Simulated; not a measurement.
# A ladder of settings on liquid ZrO2 at 3073 K (114 atoms), part 2 of 3

One fixed geometry of liquid ZrO2 at 3073 K (114 atoms) is solved on a ladder of settings. A setting counts as converged where the r.m.s. difference of forces stays under 1 % of the r.m.s. force.

Kohn-Sham DFT, PBE, PAW (set soft_2), plane waves.

The cell: 76 O and 38 Zr. The starting topology of bonds comes from the classical model. Only the Γ point is sampled in the main run, in a cell whose shortest periodic width is 12 Å.

So far. Step 3 (Own harder PAW set (930 eV)): Forces differ from the reference by 2.2 meV/Å r.m.s., 0.16 % of their size. It took 40 s and 17 cycles; the reference's time can't be set against it, since the two runs asked for unlike analyses. Step 4 (K-mesh 2×2×2): Forces differ from the reference by 8.7 meV/Å r.m.s., 0.61 % of their size, within a tolerance of 1 %; the energy by -0.32 meV/atom and the gap by -0.033 eV.

## 5. Functional LDA

LDA has no gradient correction and tends to overbind.

This step: Kohn-Sham DFT, LDA, PAW (set soft_2), plane waves.

Contents of input.yaml:

```yaml
crystal:
  lattice:
    - [11.82667, 0.0, 0.0]
    - [0.0, 11.82667, 0.0]
    - [0.0, 0.0, 11.82667]
  atoms:
    [... the 114 atom lines of step 2 ...]
kpoints:
  mp_grid: { grid: [1, 1, 1] }
hamiltonian:
  xc: lda
scf:
  occupations: { method: fermi_dirac, width: 0.05 }
output:
  forces: true
  stress: true
  populations: true
  dos:
    method: { smearing: { sigma: 0.1 } }
    de: 0.1
    projected: { site_lists: { O: [O], Zr: [Zr] } }
  eigenvalues: true
```

Command:

```sh
$ dft run input.yaml --threads 8 --pin off --max-ram 15872MiB --backend cpu --events-out ev --progress --plain --runs-dir out
```

Numbers of over 12 decimals in the logs are rounded to 6 here.

Log:

```text
[...]
Crystal: 114 atoms, lattice volume = 1654.198 Å³
Basis set: ecut = 420 eV, 32423 PW (Γ)
Bands: 570, of which v1, the nominal top of the filled ones, is band 456 counted from 1 (455 counted from 0)
Symmetry: 1 space group operations
[...]
k-points: 1
[...]
SCF iter   1: F=—  HF=-197283.664063 eV  |F-HF|=—  |Δ(HF+E_count)|=         —  Δρ=1.74e-2  dr2=5.07e0  ethr=1.77e-3  ⟨swp⟩=4.0  Hψ=2093  notcnv=0  defer=50
[...]
SCF iter  12: F=—  HF=-197282.632955 eV  |F-HF|=—  |Δ(HF+E_count)|=   9.24e-8  Δρ=2.10e-6  dr2=1.10e-7  ethr=1.10e-10  ⟨swp⟩=2.0  Hψ=787  notcnv=0  defer=87
SCF iter  13: F=-197282.632955 eV  HF=-197282.632956 eV  |F-HF|=1.46e-8  |Δ(HF+E_count)|=   2.46e-8  Δρ=1.43e-6  dr2=3.76e-8  ethr=1.10e-11  ⟨swp⟩=11.0  Hψ=2075  notcnv=0
SCF 1 converged in 13 iterations: F = -197282.632955 eV  dr2 = 3.76e-8
[...]
SCF converged after 13 iterations
Free energy (F): -197282.632955 eV
[...]
Internal energy: -197282.632953 eV  (E = F + TS)
E sigma→0 (E₀):  -197282.632954 eV
Entropy (-TS):   -0.000002 eV (-0.000 meV/atom)
Fermi energy:    8.922771 eV
[...]
Σ components = -197282.632955   (vs F -197282.632955, Δ=0.00e0)
--- Forces (eV/Å), atoms counted from 1 ---
  atom   1  O     -1.36796014     0.66637031     0.53910980
  atom   2  O     -0.22274969    -0.35745544     0.95327804
  atom   3  O     -1.95802514    -0.98918248     0.80070089
  atom   4  O      1.83835312     0.93075179     0.06175715
[...]
atom 114  Zr     1.56597604    -0.28798249    -2.42246912
  max |Σ_I F_I| component: 6.23e-5 eV/Å
--- Stress (GPa, compression-positive) ---
      -19.770756      -0.786095       0.548968
       -0.786095     -19.022992       1.206751
        0.548968       1.206751     -15.650760
  P = ⅓ Tr σ = -18.1482 GPa (-181.482 kbar)
--- Band table (eV) ---
[...]
--- Löwdin populations: 114 sites ---
  site symbol       q [e]
     0      O      6.7408
     1      O      6.5786
     2      O      6.6971
[...]
113     Zr     10.5002
  spilling = 0.004879 (of n_electrons = 912.000000)
```

Elapsed: 11 s, on 8 threads of Intel Xeon 6975P-C (Granite Rapids), shared host; peak memory 2.6 GiB.

Forces differ from the reference by 154 meV/Å r.m.s., 11 % of their size; the pressure by -8.6 GPa and the gap by -0.054 eV.

## 6. Cutoff 600 eV

The basis is enlarged, to see how much basis error the reference still holds. It goes from 420 to 600 eV.

This step: Kohn-Sham DFT, PBE, PAW (set soft_2), plane waves.

input.yaml, the sections that differ from step 5:

```yaml
hamiltonian:
  xc: pbe
output:
  forces: true
  stress: true
  populations: true
  dos:
    method: { smearing: { sigma: 0.08 } }
    de: 0.1
    projected: { site_lists: { O: [O], Zr: [Zr] } }
  eigenvalues: true
basis:
  ecutwfc: "600 eV"
# crystal, kpoints, scf: as in step 5
```

Log:

```text
[...]
Crystal: 114 atoms, lattice volume = 1654.198 Å³
Basis set: ecut = 600 eV, 55179 PW (Γ), exchange–correlation on 192×192×192 points (8 copies of the dense FFT grid, shifted against one another)
Bands: 570, of which v1, the nominal top of the filled ones, is band 456 counted from 1 (455 counted from 0)
Symmetry: 1 space group operations
[...]
k-points: 1
[...]
SCF iter   1: F=—  HF=-202252.509157 eV  |F-HF|=—  |Δ(HF+E_count)|=         —  Δρ=5.11e-3  dr2=4.49e-1  ethr=1.77e-3  ⟨swp⟩=4.0  Hψ=2097  notcnv=0  defer=46
[...]
SCF iter  12: F=—  HF=-202252.464568 eV  |F-HF|=—  |Δ(HF+E_count)|=   2.15e-7  Δρ=2.66e-6  dr2=1.28e-7  ethr=1.10e-11  ⟨swp⟩=12.0  Hψ=2439  notcnv=0
SCF iter  13: F=-202252.464568 eV  HF=-202252.464568 eV  |F-HF|=4.77e-9  |Δ(HF+E_count)|=   2.78e-8  Δρ=8.22e-7  dr2=1.38e-8  ethr=1.10e-11  ⟨swp⟩=4.0  Hψ=1382  notcnv=0
SCF 1 converged in 13 iterations: F = -202252.464568 eV  dr2 = 1.38e-8
[...]
SCF converged after 13 iterations
Free energy (F): -202252.464568 eV
[...]
Internal energy: -202252.464566 eV  (E = F + TS)
E sigma→0 (E₀):  -202252.464567 eV
Entropy (-TS):   -0.000001 eV (-0.000 meV/atom)
Fermi energy:    9.347036 eV
[...]
Σ components = -202252.464568   (vs F -202252.464568, Δ=0.00e0)
--- Forces (eV/Å), atoms counted from 1 ---
  atom   1  O     -1.31271438     0.35078032     0.60152274
  atom   2  O      0.04022043    -0.27146787     1.01630025
  atom   3  O     -1.90380794    -1.13666150     0.63311592
  atom   4  O      1.98160553     0.86571734     0.26089049
[...]
atom 114  Zr     1.72606522    -0.42654625    -2.61977157
  max |Σ_I F_I| component: 4.48e-5 eV/Å
--- Stress (GPa, compression-positive) ---
      -11.201721      -1.027109       0.668417
       -1.027109     -10.411786       1.138785
        0.668417       1.138785      -7.209833
  P = ⅓ Tr σ = -9.6078 GPa (-96.078 kbar)
--- Band table (eV) ---
[...]
--- Löwdin populations: 114 sites ---
  site symbol       q [e]
     0      O      6.7663
     1      O      6.6009
     2      O      6.7218
[...]
113     Zr     10.4572
  spilling = 0.004726 (of n_electrons = 912.000000)
```

Elapsed: 18 s, on 8 threads; peak memory 4.2 GiB; 2.1 min of CPU time.

Forces differ from the reference by 1.4 meV/Å r.m.s., 0.096 % of their size, well within a tolerance of 1 %; the energy by -3.9 meV/atom. It took 18 s and 13 cycles; the reference's time can't be set against it, since the two runs asked for unlike analyses.

## 7. Functional PBEsol

PBEsol restores the gradient expansion of exchange for slowly varying densities and usually gives shorter bonds in solids than PBE.

This step: Kohn-Sham DFT, PBEsol, PAW (set soft_2), plane waves.

input.yaml, the sections that differ from step 6:

```yaml
hamiltonian:
  xc: pbesol
output:
  forces: true
  stress: true
  populations: true
  dos:
    method: { smearing: { sigma: 0.1 } }
    de: 0.1
    projected: { site_lists: { O: [O], Zr: [Zr] } }
  eigenvalues: true
# crystal, kpoints, scf: as in step 6
# basis: removed
```

Log:

```text
[...]
Crystal: 114 atoms, lattice volume = 1654.198 Å³
Basis set: ecut = 420 eV, 32423 PW (Γ), exchange–correlation on 160×160×160 points (8 copies of the dense FFT grid, shifted against one another)
Bands: 570, of which v1, the nominal top of the filled ones, is band 456 counted from 1 (455 counted from 0)
Symmetry: 1 space group operations
[...]
k-points: 1
[...]
SCF iter   1: F=—  HF=-199651.797305 eV  |F-HF|=—  |Δ(HF+E_count)|=         —  Δρ=1.60e-2  dr2=3.90e0  ethr=1.77e-3  ⟨swp⟩=4.0  Hψ=2093  notcnv=0  defer=50
[...]
SCF iter  12: F=—  HF=-199651.025144 eV  |F-HF|=—  |Δ(HF+E_count)|=   3.51e-7  Δρ=2.51e-6  dr2=1.65e-7  ethr=1.51e-10  ⟨swp⟩=2.0  Hψ=787  notcnv=0  defer=87
SCF iter  13: F=-199651.025144 eV  HF=-199651.025144 eV  |F-HF|=2.15e-9  |Δ(HF+E_count)|=   1.65e-7  Δρ=2.01e-6  dr2=7.83e-8  ethr=1.10e-11  ⟨swp⟩=12.0  Hψ=2391  notcnv=0
SCF 1 converged in 13 iterations: F = -199651.025144 eV  dr2 = 7.83e-8
[...]
SCF converged after 13 iterations
Free energy (F): -199651.025144 eV
[...]
Internal energy: -199651.025142 eV  (E = F + TS)
E sigma→0 (E₀):  -199651.025143 eV
Entropy (-TS):   -0.000002 eV (-0.000 meV/atom)
Fermi energy:    9.187455 eV
[...]
Σ components = -199651.025144   (vs F -199651.025144, Δ=0.00e0)
--- Forces (eV/Å), atoms counted from 1 ---
  atom   1  O     -1.33647380     0.52049040     0.55903641
  atom   2  O     -0.08498461    -0.31352587     0.97033701
  atom   3  O     -1.92078237    -1.05852176     0.71756689
  atom   4  O      1.90932221     0.89891439     0.16223773
[...]
atom 114  Zr     1.60482438    -0.36108065    -2.48411165
  max |Σ_I F_I| component: 8.44e-5 eV/Å
--- Stress (GPa, compression-positive) ---
      -15.911390      -0.896631       0.595737
       -0.896631     -15.140798       1.176673
        0.595737       1.176673     -11.854689
  P = ⅓ Tr σ = -14.3023 GPa (-143.023 kbar)
--- Band table (eV) ---
[...]
--- Löwdin populations: 114 sites ---
  site symbol       q [e]
     0      O      6.7499
     1      O      6.5849
     2      O      6.7054
[...]
113     Zr     10.4841
  spilling = 0.004878 (of n_electrons = 912.000000)
```

The job ended after 12 s (8 threads; peak memory 2.7 GiB).

Forces differ from the reference by 85 meV/Å r.m.s., 6.0 % of their size; the pressure by -4.7 GPa and the gap by -0.022 eV.

## 8. Dispersion D4

Semilocal functionals miss long-range dispersion, so a term for it is added. Such a term doesn't depend on the density, so the levels stay.

This step: Kohn-Sham DFT, PBE+D4, PAW (set soft_2), plane waves.

input.yaml, the sections that differ from step 7:

```yaml
hamiltonian:
  xc: pbe
  dispersion: d4
output:
  forces: true
  stress: true
  populations: intrinsic
  dos:
    method: { smearing: { sigma: 0.15 } }
    de: 0.1
    projected: { site_lists: { O: [O], Zr: [Zr] } }
  eigenvalues: true
# crystal, kpoints, scf: as in step 7
```

Log:

```text
[...]
Crystal: 114 atoms, lattice volume = 1654.198 Å³
Basis set: ecut = 420 eV, 32423 PW (Γ), exchange–correlation on 160×160×160 points (8 copies of the dense FFT grid, shifted against one another)
Bands: 570, of which v1, the nominal top of the filled ones, is band 456 counted from 1 (455 counted from 0)
Symmetry: 1 space group operations
[...]
k-points: 1
[...]
SCF iter   1: F=—  HF=-202270.160283 eV  |F-HF|=—  |Δ(HF+E_count)|=         —  Δρ=5.02e-3  dr2=4.43e-1  ethr=1.77e-3  ⟨swp⟩=4.0  Hψ=2097  notcnv=0  defer=46
[...]
SCF iter  12: F=—  HF=-202270.115433 eV  |F-HF|=—  |Δ(HF+E_count)|=   2.20e-7  Δρ=2.66e-6  dr2=1.28e-7  ethr=1.10e-11  ⟨swp⟩=12.0  Hψ=2422  notcnv=0
SCF iter  13: F=-202270.115433 eV  HF=-202270.115433 eV  |F-HF|=9.66e-9  |Δ(HF+E_count)|=   2.53e-8  Δρ=8.42e-7  dr2=1.47e-8  ethr=1.10e-11  ⟨swp⟩=4.0  Hψ=1349  notcnv=0
SCF 1 converged in 13 iterations: F = -202270.115433 eV  dr2 = 1.47e-8
[...]
SCF converged after 13 iterations
Free energy (F): -202270.115433 eV
[...]
Internal energy: -202270.115432 eV  (E = F + TS)
E sigma→0 (E₀):  -202270.115432 eV
Entropy (-TS):   -0.000001 eV (-0.000 meV/atom)
Fermi energy:    9.346862 eV
[...]
Σ components = -202270.115433   (vs F -202270.115433, Δ=0.00e0)
--- Forces (eV/Å), atoms counted from 1 ---
  atom   1  O     -1.35609445     0.36363241     0.59946023
  atom   2  O      0.00869538    -0.28735022     1.02101920
  atom   3  O     -1.89438280    -1.13604490     0.65424589
  atom   4  O      1.96215983     0.86863442     0.25870715
[...]
atom 114  Zr     1.73428201    -0.42355692    -2.59043661
  max |Σ_I F_I| component: 4.45e-5 eV/Å
--- Stress (GPa, compression-positive) ---
      -13.211813      -0.985397       0.682233
       -0.985397     -12.431058       1.138435
        0.682233       1.138435      -9.201484
  P = ⅓ Tr σ = -11.6148 GPa (-116.148 kbar)
--- Band table (eV) ---
[...]
--- intrinsic populations: 114 sites ---
  site symbol       q [e]
     0      O      6.8257
     1      O      6.6463
     2      O      6.7750
[...]
113     Zr     10.4682
  spilling = 0.000000 (of n_electrons = 912.000000)
```

Run time: 12 s. Hardware: 8 threads; peak memory 2.7 GiB.

Forces differ from the reference by 18 meV/Å r.m.s., 1.3 % of their size; the pressure by -2.0 GPa.

## 9. With scf.occupations.width = 0.025

Changed here: scf.occupations.width = 0.025.

This step: Kohn-Sham DFT, PBE, PAW (set soft_2), plane waves.

input.yaml, the sections that differ from step 8:

```yaml
hamiltonian:
  xc: pbe
scf:
  occupations: { method: fermi_dirac, width: 0.025 }
output:
  forces: true
  stress: true
  populations: true
  dos:
    method: { smearing: { sigma: 0.08 } }
    de: 0.1
    projected: { site_lists: { O: [O], Zr: [Zr] } }
  eigenvalues: true
# crystal, kpoints: as in step 8
```

Log:

```text
[...]
Crystal: 114 atoms, lattice volume = 1654.198 Å³
Basis set: ecut = 420 eV, 32423 PW (Γ), exchange–correlation on 160×160×160 points (8 copies of the dense FFT grid, shifted against one another)
Bands: 570, of which v1, the nominal top of the filled ones, is band 456 counted from 1 (455 counted from 0)
Symmetry: 1 space group operations
[...]
k-points: 1
[...]
SCF iter   1: F=—  HF=-202252.062494 eV  |F-HF|=—  |Δ(HF+E_count)|=         —  Δρ=5.02e-3  dr2=4.44e-1  ethr=1.77e-3  ⟨swp⟩=5.0  Hψ=2055  notcnv=0  defer=79
[...]
SCF iter  12: F=—  HF=-202252.017617 eV  |F-HF|=—  |Δ(HF+E_count)|=   2.18e-7  Δρ=2.64e-6  dr2=1.26e-7  ethr=1.10e-11  ⟨swp⟩=12.0  Hψ=2599  notcnv=0
SCF iter  13: F=-202252.017617 eV  HF=-202252.017617 eV  |F-HF|=9.55e-9  |Δ(HF+E_count)|=   2.68e-8  Δρ=8.30e-7  dr2=1.43e-8  ethr=1.10e-11  ⟨swp⟩=4.0  Hψ=1343  notcnv=0
SCF 1 converged in 13 iterations: F = -202252.017617 eV  dr2 = 1.43e-8
[...]
SCF converged after 13 iterations
Free energy (F): -202252.017617 eV
[...]
Internal energy: -202252.017617 eV  (E = F + TS)
E sigma→0 (E₀):  -202252.017617 eV
Fermi energy:    9.353328 eV
[...]
Σ components = -202252.017617   (vs F -202252.017617, Δ=0.00e0)
--- Forces (eV/Å), atoms counted from 1 ---
  atom   1  O     -1.31226977     0.34942608     0.60212939
  atom   2  O      0.04168191    -0.27285870     1.01563435
  atom   3  O     -1.90492145    -1.13972506     0.63301731
  atom   4  O      1.98377809     0.86505766     0.26211973
[...]
atom 114  Zr     1.72741901    -0.42836128    -2.62130037
  max |Σ_I F_I| component: 4.56e-5 eV/Å
--- Stress (GPa, compression-positive) ---
      -11.190132      -1.028509       0.669291
       -1.028509     -10.402147       1.138571
        0.669291       1.138571      -7.198351
  P = ⅓ Tr σ = -9.5969 GPa (-95.969 kbar)
--- Band table (eV) ---
[...]
--- Löwdin populations: 114 sites ---
  site symbol       q [e]
     0      O      6.7668
     1      O      6.6013
     2      O      6.7223
[...]
113     Zr     10.4568
  spilling = 0.004698 (of n_electrons = 912.000000)
```

Run time: 11 s. Hardware: 8 threads; peak memory 2.7 GiB; 80 s of CPU time.

Forces differ from the reference by 0 meV/Å r.m.s., 0 % of their size. The change had no effect here: energy, forces and cycles are those of the reference.

## 10. All settings compared

Each row is set against the plane-wave reference (Kohn-Sham DFT, PBE, PAW (set soft_2), plane waves; r.m.s. force component 1.42 eV/Å). Energies are set beside the reference only for runs with its functional, potentials and electron count. The program adds a Pulay correction for the finite basis to its stress, so pressure follows the cutoff otherwise than in a code without one. Times are for 8 threads of Intel Xeon 6975P-C (Granite Rapids), shared host. The reference's time includes grids, which some other runs skip.

```csv
run,"Δ force, r.m.s. (meV/Å)",share of r.m.s. force (%),Δ energy (meV/atom),Δ pressure (GPa),Δ gap (eV),cycles,time,host memory (GiB)
reference,-,-,-,-,-,13,12 s,2.7
own harder PAW set (930 eV),2.21,0.156,-,-0.0156,-3.0e-4,17,40 s,7.9
k-mesh 2×2×2,8.65,0.608,-0.321,-1.0e-4,-0.0327,13,2.2 min,12
functional LDA,154,10.8,-,-8.55,-0.0543,13,11 s,2.6
cutoff 600 eV,1.37,0.096,-3.92,-0.0109,2.0e-4,13,18 s,4.2
functional PBEsol,85.0,5.97,-,-4.71,-0.0224,13,12 s,2.7
dispersion D4,18.2,1.28,-,-2.02,0,13,12 s,2.7
scf.occupations.width = 0.025,0,0,0,0,0,13,11 s,2.7
```

## 11. What the reference run shows

With the settings judged, the reference run is read for its physics.

Neighbours are counted within 3.02 Å (O-Zr).

Length of the force by element and coordination:

```csv
element,coordination,atoms,mean length of the force (eV/Å),spread,least,most
O,all,76,1.90,0.798,0.535,4.67
O,2,5,1.71,0.702,0.535,2.41
O,3,41,1.77,0.704,0.662,3.64
O,4,28,2.12,0.899,1.00,4.67
O,5,2,1.79,0.611,1.18,2.40
Zr,all,38,2.87,1.23,0.959,6.46
Zr,5,1,3.78,0,3.78,3.78
Zr,6,16,2.52,1.09,0.959,5.41
Zr,7,14,3.19,1.36,2.04,6.46
Zr,8,7,2.91,1.11,1.23,4.72
```

Löwdin charges by element and coordination (they lack the spilled electrons, 0.038 e an atom on average):

| element | coordination | atoms | mean charge (e) | spread | least | most |
| --- | --- | --- | --- | --- | --- | --- |
| O | all | 76 | -0.674 | 0.0484 | -0.785 | -0.590 |
| O | 2 | 5 | -0.663 | 0.0429 | -0.722 | -0.594 |
| O | 3 | 41 | -0.67 | 0.0509 | -0.785 | -0.590 |
| O | 4 | 28 | -0.680 | 0.0445 | -0.779 | -0.590 |
| O | 5 | 2 | -0.702 | 0.04 | -0.742 | -0.662 |
| Zr | all | 38 | 1.46 | 0.0583 | 1.36 | 1.55 |
| Zr | 5 | 1 | 1.55 | 0 | 1.55 | 1.55 |
| Zr | 6 | 16 | 1.47 | 0.0527 | 1.38 | 1.54 |
| Zr | 7 | 14 | 1.45 | 0.0638 | 1.36 | 1.55 |
| Zr | 8 | 7 | 1.46 | 0.0455 | 1.41 | 1.54 |

Density of states as counts of states in windows of 1 eV (from the Fermi level), total and the larger projections:

```csv
from (eV),to (eV),total,O p,Zr d
-14,-8,0.0,0.0,0.0
-8,-7,2.7,1.9,0.6
-7,-6,40.1,28.2,9.7
-6,-5,83.9,60.9,19.0
-5,-4,96.5,74.6,17.4
-4,-3,99.2,83.2,12.0
-3,-2,86.6,76.4,7.4
-2,-1,43.8,39.5,3.1
-1,0,3.3,3.0,0.2
0,1,9.5,1.2,7.6
1,2,52.9,6.5,42.9
2,3,87.4,11.5,68.6
```

The curve was stored every 0.10 eV, coarse against its broadening of 0.08 eV, so these counts are rough.

Between -26 and -14 eV lie 152 more states.

The stored curve holds about 608 of the 912 electrons; the rest, give or take the few that broadening carries across the Fermi level, lie in deeper levels below its range.

The levels nearest the highest filled one (over half full), pooled over k-points and spins:

```csv
level less the highest filled one (eV),occupation
-0.519,2
-0.501,2
-0.417,2
-0.324,2
-0.237,2
0,2
1.49,0
1.57,0
1.61,0
1.70,0
1.73,0
1.80,0
```

Electrostatic potential energy in the ac plane at fractional y = 0.281, with atoms of O and Zr within 0.2 Å of it. With pseudopotentials it is smooth inside the atoms' cores, unlike the true potential.

Values in eV, 13 rows by 16 columns, each cell a mean:
```
 11  12  -2  10  15  14   9 -11 -20   0  10   9   6   5 -29 -11
  5  12  15  15  15  13   6 -26 -36  -5   9 -15  -2   9   3  -3
  1   7  14  14  14  13  10   4   1   8  12   3   9  11   4  -5
  8  10  13  14  12   6  -6   0  10  13  13  11  12   3 -19   5
 -2   1  10  13  10 -13 -40 -31  -2 -21   3   9  10   5 -11   5
 -3   0  10  13  11  -2 -23 -12   3 -14   5  11  10  12  10   6
-17   5  11  13  12  11  10  10  10   9   7   8 -22  -1   9   3
-19   3   8  10 -24  -9  14   3 -29   0   9  11   4   3  -3  -2
  8   4   2   9  -2   3   5   2  -6  10  13  14  12   0 -14   0
  4   9   8  12  13   3 -31 -31   3  12  14  15  14  10   5 -11
 -2  13  13  14  13   6 -16 -17   6  12  14  14  14  14   9 -23
  8  11  13  14  14  12  -7   4  13  13  13  13  13  13  13  10
  8   5 -25   1  14  11 -20  -2  10  11  12  11   9  10  -1   4
```
Columns run along a (11.8 Å; values clipped at the 3rd and 97th percentile), rows up along c (11.8 Å). Atoms in or near the plane, at fractional coordinates: O at (0.15, 0.01), O at (0.97, 0.21), O at (0.29, 0.40), O at (0.52, 0.40), O at (0.59, 0.61), O at (0.91, 0.97), O at (0.02, 0.45), Zr at (0.41, 0.63).

Valence density in the ac plane at fractional y = 0.281, with atoms of O and Zr within 0.2 Å of it. It is the smooth field of the valence electrons, not physical close to the nuclei.

Ten even steps from '0' (0.0 e/Å³) to '9' (6.6 e/Å³), each cell a mean:
```
000134200000000011000000000027961
000000000000000244200000000013530
000000000000001355300013320000000
000000000000000122100014520000001
111100000000000000000001100000001
011000000000000000000000000000000
000000000000000000000000000035410
000000000000244200010000000148620
000000000001555411475100000012100
010000000001355201586100000000000
000000000000011000111000000000000
110000000000000000000000133100000
762000000000000001000000256200002
762000002551000136410000012100002
110000003883000169610000000001100
000000001331000023200000000001100
000000000000011100000000000000000
100000000000145410000000000000122
410000000000245410000000000000279
300000000000012100000000000000146
000000000000000000000000000000000
000000000000143100000000000000000
000124200000487200000000000000000
000269510000133100000000000002320
```
Columns run along a (11.8 Å), rows up along c (11.8 Å). Atoms in or near the plane, at fractional coordinates: O at (0.15, 0.01), O at (0.97, 0.21), O at (0.29, 0.40), O at (0.52, 0.40), O at (0.59, 0.61), O at (0.91, 0.97), O at (0.02, 0.45), Zr at (0.41, 0.63).

Mean Löwdin charges: O -0.67, Zr +1.46 e (they miss 0.47 % of the electrons, so they add up to more than the cell's charge). The largest share in the top eV of filled states is O p (91 % of the projected weight), and in the lowest eV of empty states Zr d (82 % of the projected weight).

(Continued in part 3 of 3.)

[Logs are printed without paths, hosts, clocks, repeated set-up lines and the standing remarks that a program may print on its own settings, such as how far it seeks lower states.]

[Hosts, paths, dates, database ids (printed as entryN), source tags and the programs' standing remarks are cut or masked in the printed files.]
